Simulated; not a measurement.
# CaVO3/CaTiO3/Rh: conductance for both polarities, part 3 of 6

Aim: does the conductance of CaVO3/CaTiO3/Rh change when the barrier's polarity is reversed? The lower electrode is CaVO3 perovskite(001), the upper one Rh fcc(001) sqrt2 x sqrt2; the barrier is CaTiO3 perovskite(001) (TiO2 and TiO2 faces). In the first transport cell, after relaxation, the nearest pair of electrode and barrier is O–Ti at 2.34 Å, along the normal, at the lower face and Rh–O at 2.24 Å, along the normal, at the upper one. A cell of one octahedron a layer forbids their tilts. All share a net of side 3.81 Å, which strains the lower electrode by +0.0 %, the upper one by -0.5 % and the barrier by -2.1 %, against typed lattice constants near PBE's. The first steps treat the bulk electrodes alone.

PBE DFT, plane waves, PAW files (the session's first sound run).

So far. Step 4 (Relaxation, polarity started up): The largest force component on a free atom ends at 0.032 eV/Å. At one or more of this run's solves the program warned of density in the dipole ramp over its bound, where dipole, forces and levels can be off.

The structure was built from a prototype and need not be the compound's stable phase.

### 5. T(E) of the junction, polarity started up, gap between the electrodes 28.95 Å

This step: PBE DFT, plane waves, PAW files; ballistic transmission by layer matching between semi-infinite leads.

System of this step: CaVO3/CaTiO3/Rh. The cell holds 82 atoms: 36 O, 12 Ca, 5 V, 7 Ti and 22 Rh. Its edges and angles: a = 3.810 Å, b = 3.810 Å, c = 81.360 Å, α = 90.0°, β = 90.0°, γ = 90.0°. Regions: left electrode, 27 atoms (16 O, 6 Ca and 5 V); barrier, 33 atoms (20 O, 7 Ti and 6 Ca); right electrode, 22 atoms (22 Rh). Vacuum lies along c.

The relaxed core is set between ideal electrode layers (this cell holds 13 atomic planes between the electrodes; where that differs from the relaxed slab, whole periods were copied in or cut out without a new relaxation), which the solver continues as semi-infinite leads. A wide energy window on a coarse mesh (10×10) shows where the Fermi level lies against the barrier's bands; the projected density of states shows how far the metals' states reach in.

File input.yaml:

```yaml
crystal:
  lattice:
    - [3.81, 0.0, 0.0]
    - [0.0, 3.81, 0.0]
    - [0.0, 0.0, 81.3601071006]
  atoms:
    - { symbol: O, position: [0.5, 0.5, 0.0860372515] }
    - { symbol: Ca, position: [0.0, 0.0, 0.0860372515] }
    - { symbol: O, position: [0.5, 0.0, 0.1093138006] }
    - { symbol: O, position: [0.0, 0.5, 0.1093138006] }
    - { symbol: V, position: [0.5, 0.5, 0.1093138006] }
    - { symbol: O, position: [0.5, 0.5, 0.1325903496] }
    - { symbol: Ca, position: [0.0, 0.0, 0.1325903496] }
    - { symbol: O, position: [0.5, 0.0, 0.1558668986] }
    - { symbol: O, position: [0.0, 0.5, 0.1558668986] }
    - { symbol: V, position: [0.5, 0.5, 0.1558668986] }
    - { symbol: O, position: [0.5, 0.5, 0.1791434476] }
    - { symbol: Ca, position: [0.0, 0.0, 0.1791434476] }
    - { symbol: O, position: [0.5, 0.0, 0.2024199966] }
    - { symbol: O, position: [0.0, 0.5, 0.2024199966] }
    - { symbol: V, position: [0.5, 0.5, 0.2024199966] }
    - { symbol: O, position: [0.5, 0.5, 0.2256965457] }
    - { symbol: Ca, position: [0.0, 0.0, 0.2256965457] }
    - { symbol: O, position: [0.5, 0.0, 0.2489730947] }
    - { symbol: O, position: [0.0, 0.5, 0.2489730947] }
    - { symbol: V, position: [0.5, 0.5, 0.2489730947] }
    - { symbol: O, position: [0.5, 0.5, 0.2722496437] }
    - { symbol: Ca, position: [0.0, 0.0, 0.2722496437] }
    - { symbol: O, position: [0.5, 0.0, 0.2955261927] }
    - { symbol: O, position: [0.0, 0.5, 0.2955261927] }
    - { symbol: V, position: [0.5, 0.5, 0.2955261927] }
    - { symbol: O, position: [0.5, 0.5, 0.3184900851] }
    - { symbol: Ca, position: [0.0, 0.0, 0.3240107389] }
    - { symbol: O, position: [0.5, 0.0, 0.3426860987] }
    - { symbol: O, position: [0.0, 0.5, 0.3426860987] }
    - { symbol: Ti, position: [0.5, 0.5, 0.3472780098] }
    - { symbol: O, position: [0.5, 0.5, 0.3693168032] }
    - { symbol: Ca, position: [0.0, 0.0, 0.3761113105] }
    - { symbol: O, position: [0.5, 0.0, 0.3943644397] }
    - { symbol: O, position: [0.0, 0.5, 0.3943644397] }
    - { symbol: Ti, position: [0.5, 0.5, 0.3988122373] }
    - { symbol: O, position: [0.5, 0.5, 0.4208691561] }
    - { symbol: Ca, position: [0.0, 0.0, 0.4277093487] }
    - { symbol: O, position: [0.5, 0.0, 0.4459306432] }
    - { symbol: O, position: [0.0, 0.5, 0.4459306432] }
    - { symbol: Ti, position: [0.5, 0.5, 0.4503515995] }
    - { symbol: O, position: [0.5, 0.5, 0.4724254542] }
    - { symbol: Ca, position: [0.0, 0.0, 0.4791587937] }
    - { symbol: O, position: [0.5, 0.0, 0.497412127] }
    - { symbol: O, position: [0.0, 0.5, 0.497412127] }
    - { symbol: Ti, position: [0.5, 0.5, 0.5017630942] }
    - { symbol: O, position: [0.5, 0.5, 0.5238675715] }
    - { symbol: Ca, position: [0.0, 0.0, 0.5304533536] }
    - { symbol: O, position: [0.5, 0.0, 0.5487591793] }
    - { symbol: O, position: [0.0, 0.5, 0.5487591793] }
    - { symbol: Ti, position: [0.5, 0.5, 0.5529643702] }
    - { symbol: O, position: [0.5, 0.5, 0.5751383402] }
    - { symbol: Ca, position: [0.0, 0.0, 0.5813508479] }
    - { symbol: O, position: [0.5, 0.0, 0.5997924423] }
    - { symbol: O, position: [0.0, 0.5, 0.5997924423] }
    - { symbol: Ti, position: [0.5, 0.5, 0.6037451144] }
    - { symbol: O, position: [0.5, 0.5, 0.6260458764] }
    - { symbol: Ca, position: [0.0, 0.0, 0.6315690483] }
    - { symbol: O, position: [0.5, 0.0, 0.649590521] }
    - { symbol: O, position: [0.0, 0.5, 0.649590521] }
    - { symbol: Ti, position: [0.5, 0.5, 0.6533442321] }
    - { symbol: Rh, position: [0.5, 0.0, 0.6770999357] }
    - { symbol: Rh, position: [0.0, 0.5, 0.6770999357] }
    - { symbol: Rh, position: [0.0, 0.0, 0.7009127339] }
    - { symbol: Rh, position: [0.5, 0.5, 0.7009127339] }
    - { symbol: Rh, position: [0.5, 0.0, 0.7245849578] }
    - { symbol: Rh, position: [0.0, 0.5, 0.7245849578] }
    - { symbol: Rh, position: [0.0, 0.0, 0.7482571816] }
    - { symbol: Rh, position: [0.5, 0.5, 0.7482571816] }
    - { symbol: Rh, position: [0.5, 0.0, 0.7719294054] }
    - { symbol: Rh, position: [0.0, 0.5, 0.7719294054] }
    - { symbol: Rh, position: [0.0, 0.0, 0.7956016293] }
    - { symbol: Rh, position: [0.5, 0.5, 0.7956016293] }
    - { symbol: Rh, position: [0.5, 0.0, 0.8192738531] }
    - { symbol: Rh, position: [0.0, 0.5, 0.8192738531] }
    - { symbol: Rh, position: [0.0, 0.0, 0.8429460769] }
    - { symbol: Rh, position: [0.5, 0.5, 0.8429460769] }
    - { symbol: Rh, position: [0.5, 0.0, 0.8666183008] }
    - { symbol: Rh, position: [0.0, 0.5, 0.8666183008] }
    - { symbol: Rh, position: [0.0, 0.0, 0.8902905246] }
    - { symbol: Rh, position: [0.5, 0.5, 0.8902905246] }
    - { symbol: Rh, position: [0.5, 0.0, 0.9139627485] }
    - { symbol: Rh, position: [0.0, 0.5, 0.9139627485] }
kpoints:
  mp_grid: { grid: [8, 8, 1] }
scf:
  occupations: { method: fermi_dirac, width: 0.1 }
  max_iter: 150
hamiltonian:
  xc: pbe
output:
  transmission:
    kmesh: [10, 10]
    e_range: [-4, 2]
    de: 0.1
    leads: [[10, 15], [70, 72]]
  dos: { projected: true, e_range: [-6, 5], de: 0.05 }
  write_potential: true
  write_density: true
  volumetric_format: npy
  elf: true
```

Started as:

```
> dft run input.yaml --threads 8 --pin off --max-ram 40960MiB --backend cuda --events-out ev --progress --plain --runs-dir out
```

Numbers of over 12 decimals in the logs are rounded to 6 here.

Output:

```text
[...]
Crystal: 82 atoms, lattice volume = 1181.031 Å³
Basis set: ecut = 420 eV, 23071 PW (Γ)
Bands: 516, of which v1, the nominal top of the filled ones, is band 430 counted from 1 (429 counted from 0)
Symmetry: 8 space group operations
[...]
k-points: 15 of 64
[...]
SCF iter   1: F=—  HF=-215247.809359 eV  |F-HF|=—  |Δ(HF+E_count)|=         —  Δρ=7.09e-2  dr2=1.10e4  ethr=1.77e-3  ⟨swp⟩=6.7  Hψ=30040  notcnv=0  defer=299
[...]
SCF iter   6: F=—  HF=-215235.781177 eV  |F-HF|=—  |Δ(HF+E_count)|=   2.76e-1  Δρ=1.44e-2  dr2=1.07e2  ethr=1.77e-3  ⟨swp⟩=4.4  Hψ=13491  notcnv=0  defer=319  recentre
[...]
SCF iter  21: F=—  HF=-215235.265805 eV  |F-HF|=—  |Δ(HF+E_count)|=   1.18e-8  Δρ=4.24e-6  dr2=1.47e-6  ethr=8.04e-10  ⟨swp⟩=1.9  Hψ=8990  notcnv=0  defer=263
[...]
SCF iter  23: F=-215235.265805 eV  HF=-215235.265805 eV  |F-HF|=1.29e-8  |Δ(HF+E_count)|=   1.78e-9  Δρ=8.76e-7  dr2=2.13e-8  ethr=1.16e-11  ⟨swp⟩=17.7  Hψ=34378  notcnv=0
SCF 1 converged in 23 iterations: F = -215235.265805 eV  dr2 = 2.13e-8
[...]
transmission: 210 of 1764 steps passed
transmission: 564 of 1764 steps passed
[...]
SCF converged after 23 iterations
[...]
--- Transmission ---
  basis      : 129 plane waves across, 84 finite elements along
  points     : 21, standing for a mesh of 10 x 10
  on the GPU : 21 of these points
  energies   : 61 from -4.000000 to 2.000000 eV about the Fermi level, 0.100000 eV apart; the leads are filled to 0.000000 eV, and channels, transmission and decay are at 0.000000 eV
  crystal 0  : O3Ca1V1, at the sites [10, 15], period 3.7876 Å, over 18.94 Å; its Hamiltonian steps by up to 90.0 meV: too much for a lead, lay more layers or, if its atoms are ordered, name the step of that order
    offset         : up to 0.0000 Å between an atom of the period and one for which it stands
    channels       : 1.000000e0 a spin
    conductance    : none, the energies end too early or step too widely for 300 K: set another output.transmission.e_range or a lower de, or, where they end at an eighth of basis.ecutwfc, a higher one
    slowest decay  : 0.3137 /Å at (0.5000, 0.5000)
  crystal 1  : Rh2, at the sites [70, 72], period 1.9260 Å, over 19.26 Å; its Hamiltonian steps by up to 5.2 meV
[...]
channels       : 4.440000e0 a spin
[...]
junction   : crystal 0 to crystal 1, 18.11 to 64.47 Å
    transmission   : 3.802531e-10 a spin
[...]
```

Elapsed: 26 s, on 1 × NVIDIA GB200 with 8 threads of Arm Neoverse V2, shared host; peak memory 6 GiB.

Numbers from this step:

| Item | Value |
| --- | --- |
| free energy | -215235.2658 eV |
| Fermi energy | 11.64 eV |
| level to which the leads are filled | 0 eV from the Fermi level |
| transmission at the Fermi level (a spin, zone mean) | 3.80e-10 |
| channels of the lower lead | 1 |
| channels of the upper lead | 4.44 |
| potential step in the lower lead | 90 meV |
| potential step in the upper lead | 5.2 meV |

One spin. Transmission, zone mean against energy, zero at the Fermi level:

```
energy (eV)  transmission, zone mean
      -4.00                   0.0466
      -3.80                    0.103
      -3.70                   0.0876
      -3.40                    0.126
      -3.30                    0.134
      -3.10                   0.0300
      -3.00                   0.0687
      -2.90                   0.0640
      -2.60                   0.0115
      -2.30                   6.1e-5
      -2.00                        0
      -1.70                        0
      -1.40                        0
      -1.10                        0
      -0.90                  7.5e-19
      -0.60                  1.2e-11
      -0.30                  2.9e-12
       0.00                  3.8e-10
       0.30                  2.8e-10
       0.60                   4.0e-9
       0.90                   1.2e-6
       1.10                   2.8e-7
       1.40                   6.9e-7
       1.70                   2.4e-4
       2.00                   8.4e-6
```

One spin. The open channels, zone mean by energy, zero at the Fermi level:

```
energy (eV)  lower lead  upper lead
      -4.00        1.52        3.03
      -3.70        1.96        3.27
      -3.40        2.16        2.87
      -3.10        2.09        3.59
      -2.90        1.39        3.92
      -2.60        0.88        4.96
      -2.30        0.64        3.68
      -2.00           0        4.42
      -1.70           0        4.22
      -1.40           0        4.66
      -1.10           0        4.68
      -0.90        0.15        4.27
      -0.60         0.6        4.32
      -0.30         0.6        3.96
       0.00           1        4.44
       0.30           1        4.84
       0.60        1.48        3.17
       0.90        1.88        1.81
       1.10        1.24        1.41
       1.40        0.46        1.61
       1.70        0.51        1.65
       2.00        0.51        1.65
```

Transmission over k1 and k2. At 0.0000 eV from the Fermi level; zeros and values more than six decades under the largest are shown at that floor.

log10 of the mean of each cell; the least values stand at a floor. Values, 10 rows by 10 columns:
```
-14.4 -14.4 -14.4  -9.5 -11.1 -14.4 -11.1  -9.5 -14.4 -14.4
-14.4 -14.4 -14.4  -9.2 -11.1 -14.4 -11.1  -9.2 -14.4 -14.4
 -9.3  -9.5  -9.2  -8.4  -8.9  -9.4  -8.9  -8.4  -9.2  -9.5
-11.1 -11.1 -11.1  -8.9 -11.2 -11.8 -11.2  -8.9 -11.1 -11.1
-14.4 -14.4 -14.4  -9.4 -11.8 -14.2 -11.8  -9.4 -14.4 -14.4
-11.1 -11.1 -11.1  -8.9 -11.2 -11.8 -11.2  -8.9 -11.1 -11.1
 -9.3  -9.5  -9.2  -8.4  -8.9  -9.4  -8.9  -8.4  -9.2  -9.5
-14.4 -14.4 -14.4  -9.2 -11.1 -14.4 -11.1  -9.2 -14.4 -14.4
-14.4 -14.4 -14.4  -9.5 -11.1 -14.4 -11.1  -9.5 -14.4 -14.4
-14.4 -14.4 -14.4  -9.3 -11.1 -14.4 -11.1  -9.3 -14.4 -14.4
```
Columns: k1 (b1) from -0.5 to 0.4; rows upwards: k2 (b2) from -0.5 to 0.4.

Projected DOS an atom over height of the atomic layer and energy from the Fermi level. Layers: CaO VO2 CaO VO2 CaO VO2 CaO VO2 CaO VO2 CaO TiO2 O Ca TiO2 O Ca TiO2 O Ca TiO2 O Ca TiO2 O Ca TiO2 CaO TiO2 Rh2 Rh2 Rh2 Rh2 Rh2 Rh2 Rh2 Rh2 Rh2 Rh2 Rh2; projections on atoms miss part of the total, and the computed bands can run out at the top of the range; a column is the mean of 3 neighbouring layers, the last of those left over.

Ten even steps from '0' (0.00 states/eV) to '9' (2.57 states/eV), each cell a mean:
```
01012100000000
00001310000000
00000131120000
00010013220001
13220001111112
23110000025554
11100000027677
00000000024457
01000000024459
00010000025557
00020000025659
00042100024448
00033200025556
11124321028888
33223332126665
33322333335555
32122223335555
22132222334444
11133222235554
11122332237772
24311233326661
23210122322220
```
Columns: height of the atomic layer (Å) from 8.89 to 74.4 (not evenly spaced); rows upwards: energy from the Fermi level (eV) from -6 to 2.9.

At the Fermi level the transmission is 3.8e-10, as a zone mean for one spin on this coarse mesh. At the Fermi level the layers of this cell's barrier hold from 8.3e-8 to 0.15 states an eV and atom. In the worse lead the potential repeats within 90 meV, which the program flags as too much for a lead, so G carries that doubt.

### 6. Conductance on a fine mesh, polarity started up, gap between the electrodes 28.95 Å

The conductance needs T(E) within ten thermal energies of the Fermi level, on steps under 1.5 kT, and a finer mesh (20×20), since the current can rest on few wavevectors.

Edit input.yaml of step 5 so:

```diff
@@ -97,10 +97,5 @@
   transmission:
-    kmesh: [10, 10]
-    e_range: [-4, 2]
-    de: 0.1
+    kmesh: [20, 20]
+    e_range: [-0.26, 0.27]
+    de: 0.0375
     leads: [[10, 15], [70, 72]]
-  dos: { projected: true, e_range: [-6, 5], de: 0.05 }
-  write_potential: true
-  write_density: true
-  volumetric_format: npy
-  elf: true
```

Output:

```text
[...]
Crystal: 82 atoms, lattice volume = 1181.031 Å³
Basis set: ecut = 420 eV, 23071 PW (Γ)
Bands: 516, of which v1, the nominal top of the filled ones, is band 430 counted from 1 (429 counted from 0)
Symmetry: 8 space group operations
[...]
k-points: 15 of 64
[...]
SCF iter   1: F=—  HF=-215247.809359 eV  |F-HF|=—  |Δ(HF+E_count)|=         —  Δρ=7.09e-2  dr2=1.10e4  ethr=1.77e-3  ⟨swp⟩=6.7  Hψ=30040  notcnv=0  defer=299
[...]
SCF iter   6: F=—  HF=-215235.781177 eV  |F-HF|=—  |Δ(HF+E_count)|=   2.76e-1  Δρ=1.44e-2  dr2=1.07e2  ethr=1.77e-3  ⟨swp⟩=4.4  Hψ=13491  notcnv=0  defer=319  recentre
[...]
SCF iter  21: F=—  HF=-215235.265805 eV  |F-HF|=—  |Δ(HF+E_count)|=   1.18e-8  Δρ=4.24e-6  dr2=1.47e-6  ethr=8.04e-10  ⟨swp⟩=1.9  Hψ=8990  notcnv=0  defer=263
[...]
SCF iter  23: F=-215235.265805 eV  HF=-215235.265805 eV  |F-HF|=1.29e-8  |Δ(HF+E_count)|=   1.78e-9  Δρ=8.76e-7  dr2=2.13e-8  ethr=1.16e-11  ⟨swp⟩=17.7  Hψ=34378  notcnv=0
SCF 1 converged in 23 iterations: F = -215235.265805 eV  dr2 = 2.13e-8
[...]
transmission: 549 of 5214 steps passed
transmission: 1055 of 5214 steps passed
[...]
SCF converged after 23 iterations
[...]
--- Transmission ---
  basis      : 129 plane waves across, 79 finite elements along
  points     : 66, standing for a mesh of 20 x 20
  on the GPU : 66 of these points
  filling    : by the input's occupations and mesh, since the crystals that have channels conduct as metals do. If one of these is a semiconductor, that mesh has misplaced its level
[...]
filled         : 24.5 meV over the level at which it is neutral
    channels       : 9.200000e-1 a spin
    conductance    : 4.9028e14 S/m² at 300 K; may be off by some 0.0 % by where its bands' edges are placed, 8.3 % from the k-mesh, 0.3 % from the distance to neutral
    slowest decay  : 0.1901 /Å at (0.2500, 0.2500)
[...]
filled         : 8.1 meV under the level at which it is neutral
    channels       : 4.470000e0 a spin
[...]
junction   : crystal 0 to crystal 1, 18.11 to 64.47 Å
    transmission   : 1.746151e-10 a spin
    conductance    : 8.9563e4 S/m² at 300 K (1.7792e5 on every other point, 9.1341e4 on every other energy)
    error estimate : 2.0 % from the energy spacing and 4166940.0 % from band edges of the leads and from resonances (wavevectors taken as independent; lower de), 67.6 % from the k-mesh, 95.7 % from the steps of its leads' Hamiltonians or their offsets (lay more layers), 1.8 % from the distance to neutral
    resistance     : 1.1165e7 Ω µm² beyond half of each lead's own
```

It took 49 s on 1 × NVIDIA GB200 with 8 threads; peak memory 2.2 GiB; 5.3 min of CPU time.

This step gave:

```
transmission at the Fermi level (a spin, zone mean) : 1.75e-10
channels of the lower lead                          : 0.92
channels of the upper lead                          : 4.47
ballistic conductance of the lower lead             : 4.90e14 S/m²
ballistic conductance of the upper lead             : 2.36e15 S/m²
junction conductance                                : 89563 S/m²
error estimates by source, in the log's order       : 2, 4166940, 67.6, 95.7, 1.8 %
resistance-area product beyond the leads            : 11165000 Ω um²
```

One spin. Transmission, zone mean against energy, zero at the Fermi level:

```
energy (eV)  transmission, zone mean
     -0.260                  3.6e-11
     -0.223                  3.9e-11
     -0.185                  5.4e-11
     -0.147                  1.3e-10
     -0.110                  1.5e-10
     -0.072                  1.5e-10
     -0.035                  1.7e-10
      0.003                  1.7e-10
      0.040                  1.6e-10
      0.077                  1.5e-10
      0.115                  1.6e-10
      0.152                  2.8e-10
      0.190                  4.4e-10
      0.228                  5.2e-10
      0.265                  5.9e-10
```

One spin. Open channels, zone mean against energy, zero at the Fermi level:

```
energy (eV)  lower lead  upper lead
     -0.260         0.7         4.2
     -0.223        0.71        4.29
     -0.185        0.72        4.24
     -0.147        0.82        4.24
     -0.110        0.94        4.23
     -0.072        0.92        4.27
     -0.035        0.92        4.31
      0.003        0.92        4.47
      0.040        0.92        4.51
      0.077        0.93        4.55
      0.115        0.91        4.61
      0.152        1.07        4.63
      0.190        1.12        4.72
      0.228        1.13         4.7
      0.265        1.12        4.78
```

Transmission over k1 and k2. At 0.0025 eV from the Fermi level.

Values in units of 1e-9, 12 rows by 16 columns, each cell a mean:
```
0.0 0.0 0.0 0.0 0.1 0.2 0.0 0.0 0.0 0.0 0.0 0.3 0.0 0.0 0.0 0.0
0.0 0.0 0.0 0.0 0.1 0.3 0.0 0.0 0.0 0.0 0.0 0.3 0.0 0.0 0.0 0.0
0.0 0.0 0.0 0.0 0.2 0.5 0.0 0.0 0.0 0.0 0.0 0.6 0.0 0.0 0.0 0.0
0.3 0.2 0.2 0.3 1.1 2.2 0.8 0.4 0.3 0.5 0.8 2.7 0.5 0.3 0.2 0.2
0.0 0.0 0.0 0.0 0.2 0.7 0.1 0.0 0.0 0.0 0.1 0.9 0.0 0.0 0.0 0.0
0.0 0.0 0.0 0.0 0.1 0.3 0.0 0.0 0.0 0.0 0.0 0.4 0.0 0.0 0.0 0.0
0.0 0.0 0.0 0.0 0.2 0.5 0.0 0.0 0.0 0.0 0.1 0.6 0.0 0.0 0.0 0.0
0.1 0.1 0.1 0.1 0.6 1.3 0.3 0.2 0.1 0.2 0.3 1.6 0.2 0.1 0.1 0.1
0.2 0.1 0.2 0.2 0.8 1.6 0.5 0.2 0.2 0.3 0.5 2.0 0.4 0.2 0.1 0.1
0.0 0.0 0.0 0.0 0.1 0.3 0.0 0.0 0.0 0.0 0.0 0.4 0.0 0.0 0.0 0.0
0.0 0.0 0.0 0.0 0.1 0.2 0.0 0.0 0.0 0.0 0.0 0.3 0.0 0.0 0.0 0.0
0.0 0.0 0.0 0.0 0.1 0.3 0.0 0.0 0.0 0.0 0.0 0.3 0.0 0.0 0.0 0.0
```
Columns: k1 (b1) from -0.5 to 0.45; rows upwards: k2 (b2) from -0.5 to 0.45.

G = 89563 S/m² (1/G = 1.1e7 Ω µm²). Apart from band edges and resonances, the largest error estimate is 96 %, from the leads' potential steps. For edges and narrow resonances that could lie between the energies solved the program puts 4.2e6 %, while dropping every other energy moves G by 2 %. In the worse lead the potential repeats within 90 meV, which the program flags as too much for a lead, so G carries that doubt. By hand, Landauer's formula with T at one energy: G = (e²/h) ΣT / A = 3.874e-5 S × 3.5e-10 / 14.52 Å² = 93202 S/m², with T summed over both spins. The printed value averages T over the Fermi window and is 0.96 times this.

(Part 3 of 6 ends here.)

[Logs are printed without paths, hosts, clocks, repeated set-up lines and the standing remarks that a program may print on its own settings, such as how far it seeks lower states.]

[Hosts, paths, dates, database ids (printed as entryN), source tags and the programs' standing remarks are cut or masked in the printed files.]
